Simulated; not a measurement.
# What other settings do to the phonons of Sn2TeO (built on the sites of a database entry of SnO), part 2 of 2

Aim: a phonon run on Sn2TeO (built on the sites of a database entry of SnO) at the usual settings, then tests of other inputs against it.

DFT PBEsol, scalar-relativistic, plane waves, PAW.

So far, highest frequency on the path or at a solved wavevector (cm⁻¹): step 3 (phonons on a q mesh) 208.

The structure was built from a prototype and need not be the compound's stable phase.

### 4. Test: looser force threshold

The change under test: looser force threshold. Small displacements give small forces, which a loose threshold can swamp. Against the base run the input also has finite displacements, to which this key belongs, in place of linear response, in the unit cell and a cap on SCF iterations.

The input, input.yaml:

```yaml
crystal:
  lattice:
    - [4.6545958854, 0.0, 0.0]
    - [0.0, 4.6545958854, 0.0]
    - [0.0, 0.0, 4.4974265172]
  atoms:
    - { symbol: Sn, position: [0.5, 0.0, 0.3328754615] }
    - { symbol: Sn, position: [0.0, 0.5, 0.6671245385] }
    - { symbol: O, position: [0.0, 0.0, 0.0] }
    - { symbol: Te, position: [0.5, 0.5, 0.0] }
kpoints:
  mp_grid: { grid: [12, 12, 12] }
hamiltonian:
  xc: pbesol
scf:
  occupations: { method: methfessel_paxton, width: 0.2 }
  max_iter: 50
output:
  eigenvalues: true
phonons:
  method: fd
  supercell: [1, 1, 1]
  dr2_threshold: 0.0001
  amplitude: 0.002
```

Started as:

```
dft run input.yaml --threads 4 --pin off --max-ram 14336MiB --backend cpu --events-out ev --progress --plain --runs-dir out
```

Numbers of over 12 decimals in the logs are rounded to 6 here.

What it wrote:

```text
Warning: phonons.dr2_threshold = 1e-4 eV is looser than this run's default, which is 1e-7 eV or tighter. The error in the forces grows as the threshold's square root, so leave the key out unless less accurate forces are enough
[...]
Crystal: 4 atoms, lattice volume = 97.438 Å³
Basis set: ecut = 420 eV, 1895 PW (Γ), exchange–correlation on 64×64×64 points (8 copies of the dense FFT grid, shifted against one another)
Bands: 30, of which v1, the nominal top of the filled ones, is band 25 counted from 1 (24 counted from 0)
Symmetry: 8 space group operations
k-points: 196 of 1728 (time reversal used)
[...]
SCF iter   1: F=—  HF=-19359.391669 eV  |F-HF|=—  |Δ(HF+E_count)|=         —  Δρ=1.04e-2  dr2=1.10e-1  ethr=1.77e-3  ⟨swp⟩=6.6  Hψ=26283  notcnv=0
[...]
SCF iter   6: F=-19359.372058 eV  HF=-19359.372062 eV  |F-HF|=3.49e-6  |Δ(HF+E_count)|=   6.37e-6  S|Δr|=    0.00e0  Δρ=4.93e-5  dr2=4.55e-6  ethr=5.67e-8  ⟨swp⟩=8.9  Hψ=32419  notcnv=0
SCF 1 converged in 6 iterations: F = -19359.372058 eV  dr2 = 4.55e-6
[...]
Symmetry: 4 space group operations
k-points: 343 of 1728 (time reversal used)
[...]
SCF iter   2: F=-19359.372060 eV  HF=-19359.372062 eV  |F-HF|=2.41e-6  |Δ(HF+E_count)|=   6.38e-5  S|Δr|=    0.00e0  Δρ=7.44e-5  dr2=4.32e-6  ethr=2.73e-8  ⟨swp⟩=4.8  Hψ=45546  notcnv=0
SCF 2 converged in 2 iterations: F = -19359.372060 eV  dr2 = 4.32e-6
Symmetry: 2 space group operations
k-points: 476 of 1728 (time reversal used)
[...]
SCF iter   2: F=-19359.372061 eV  HF=-19359.372064 eV  |F-HF|=2.98e-6  |Δ(HF+E_count)|=   6.48e-5  S|Δr|=    0.00e0  Δρ=8.03e-5  dr2=5.03e-6  ethr=3.39e-8  ⟨swp⟩=4.8  Hψ=65957  notcnv=0
SCF 3 converged in 2 iterations: F = -19359.372061 eV  dr2 = 5.03e-6
[...]
SCF iter   2: F=-19359.372041 eV  HF=-19359.372043 eV  |F-HF|=2.10e-6  |Δ(HF+E_count)|=   6.17e-5  S|Δr|=    0.00e0  Δρ=3.99e-5  dr2=3.38e-6  ethr=1.46e-8  ⟨swp⟩=5.9  Hψ=41404  notcnv=0
SCF 4 converged in 2 iterations: F = -19359.372041 eV  dr2 = 3.38e-6
[...]
SCF iter   2: F=-19359.372046 eV  HF=-19359.372048 eV  |F-HF|=1.86e-6  |Δ(HF+E_count)|=   6.18e-5  S|Δr|=    0.00e0  Δρ=4.55e-5  dr2=3.41e-6  ethr=1.46e-8  ⟨swp⟩=6.0  Hψ=58415  notcnv=0
SCF 5 converged in 2 iterations: F = -19359.372046 eV  dr2 = 3.41e-6
k-points: 518 of 1728 (time reversal used)
[...]
SCF iter   2: F=-19359.372041 eV  HF=-19359.372043 eV  |F-HF|=1.67e-6  |Δ(HF+E_count)|=   6.16e-5  S|Δr|=    0.00e0  Δρ=3.86e-5  dr2=2.76e-6  ethr=1.31e-8  ⟨swp⟩=6.0  Hψ=68269  notcnv=0
SCF 6 converged in 2 iterations: F = -19359.372041 eV  dr2 = 2.76e-6
[...]
SCF iter   2: F=-19359.372059 eV  HF=-19359.372061 eV  |F-HF|=1.82e-6  |Δ(HF+E_count)|=   6.18e-5  S|Δr|=    0.00e0  Δρ=4.25e-5  dr2=3.03e-6  ethr=1.51e-8  ⟨swp⟩=6.0  Hψ=67972  notcnv=0
SCF 7 converged in 2 iterations: F = -19359.372059 eV  dr2 = 3.03e-6
[...]
SCF iter   2: F=-19359.372059 eV  HF=-19359.372061 eV  |F-HF|=2.53e-6  |Δ(HF+E_count)|=   6.23e-5  S|Δr|=    0.00e0  Δρ=4.06e-5  dr2=3.78e-6  ethr=1.78e-8  ⟨swp⟩=5.9  Hψ=67794  notcnv=0
SCF 8 converged in 2 iterations: F = -19359.372059 eV  dr2 = 3.78e-6
WARN: the harmonic batch's force constants are those of the typed 0.002 Å and are not confirmed by those of another step (scf.occupations.method, Limitations): at a shorter step the SCFs' stop would leave too much of the work: a tighter phonons.dr2_threshold lets one be taken
SCF converged after 6 iterations
[...]
Free energy (F): -19359.372058 eV
[...]
Internal energy: -19359.376607 eV  (E = F + TS)
E sigma→0 (E₀):  -19359.373196 eV
Entropy (-TS):   0.004549 eV (1.137 meV/atom)
Fermi energy:    8.969997 eV
[...]
--- Forces (eV/Å), atoms counted from 1 ---
  atom   1  Sn     0.00000000     0.00000000     0.00005990
  atom   2  Sn    -0.00000000     0.00000000    -0.00005990
  atom   3  O     -0.00000000     0.00000000     0.00000000
  atom   4  Te     0.00000000     0.00000000     0.00000000
  max |Σ_I F_I| component: 3.47e-17 eV/Å
--- Band table (eV; the first three rows and the last of 196) ---
  k-point 0: bands = [... 21 lower, 7.3993, 7.9149, 7.9455, 7.9455, 10.4136, 12.0358, 12.0358, 12.6786, ... 1 higher]
  k-point 1: bands = [... 21 lower, 7.4969, 7.8635, 7.9452, 7.9452, 10.3807, 11.6764, 11.6764, 12.4862, ... 1 higher]
  k-point 2: bands = [... 21 lower, 7.7319, 7.7754, 7.9398, 7.9398, 10.1915, 11.0190, 11.0190, 12.1565, ... 1 higher]
  k-point 195: bands = [... 21 lower, 5.3740, 5.7805, 8.7446, 8.7446, 10.6804, 12.0876, 14.7007, 15.0216, ... 1 higher]
--- Phonons: 7 displaced members + reference (amplitude 0.002 Å, Σ member SCF iterations 14) ---
  symmetry images taken by strict's conditions (phonons.symmetry_images: auto; settled by no image being taken that strict refuses)
  ASR residual: 8.727e-1 → 0.000e0 eV/Å²; symmetrization residual: 4.090e-2 eV/Å²
  largest component of a force at the reference: 6.0e-5 eV/Å
  ASR residual per site (eV/Å²): 2.04e-1 2.04e-1 8.73e-1 3.02e-1
[...]
```

The job ended after 2.2 min (4 threads of Arm Neoverse V1, shared host; peak memory 1.4 GiB; 8.8 min of CPU time).

The run finished. A setting was moved off its sound value on purpose, so it serves as a test and not as the result.

The fault put into the input: a force threshold too loose for the displacement.

### 5. What came out

| Item | Value |
| --- | --- |
| highest optical mode at the zone centre (no LO-TO term), base | 191 cm⁻¹ |
| lowest optical zone-centre mode, base | -174 cm⁻¹ |

**Reading.** With finite displacements and looser force threshold in place of linear response, the modes at Γ move by up to 11.2 cm⁻¹, and the result is not to be trusted. The base run itself has imaginary modes: it ran to its end, but the structure is not a minimum. The q mesh stands for a supercell only 9.0 Å across, so branches between the solved wavevectors are rough. With no gap, or one that is small against the smearing, the frequencies hang on the k mesh and the smearing, most of all near Kohn anomalies. A semilocal functional can close a gap that the real compound would have, so the metallic treatment may be an artefact of the level. Spin-orbit coupling is left out, which can matter for the heavy elements here. The starting cell was built on a prototype and not taken from a measurement, so the phase need not exist. These are harmonic frequencies at zero temperature: anharmonic shifts, linewidths and thermal expansion are left out.

[Logs are printed without paths, hosts, clocks, repeated set-up lines and the standing remarks that a program may print on its own settings, such as how far it seeks lower states.]

[Hosts, paths, dates, database ids (printed as entryN), source tags and the programs' standing remarks are cut or masked in the printed files.]
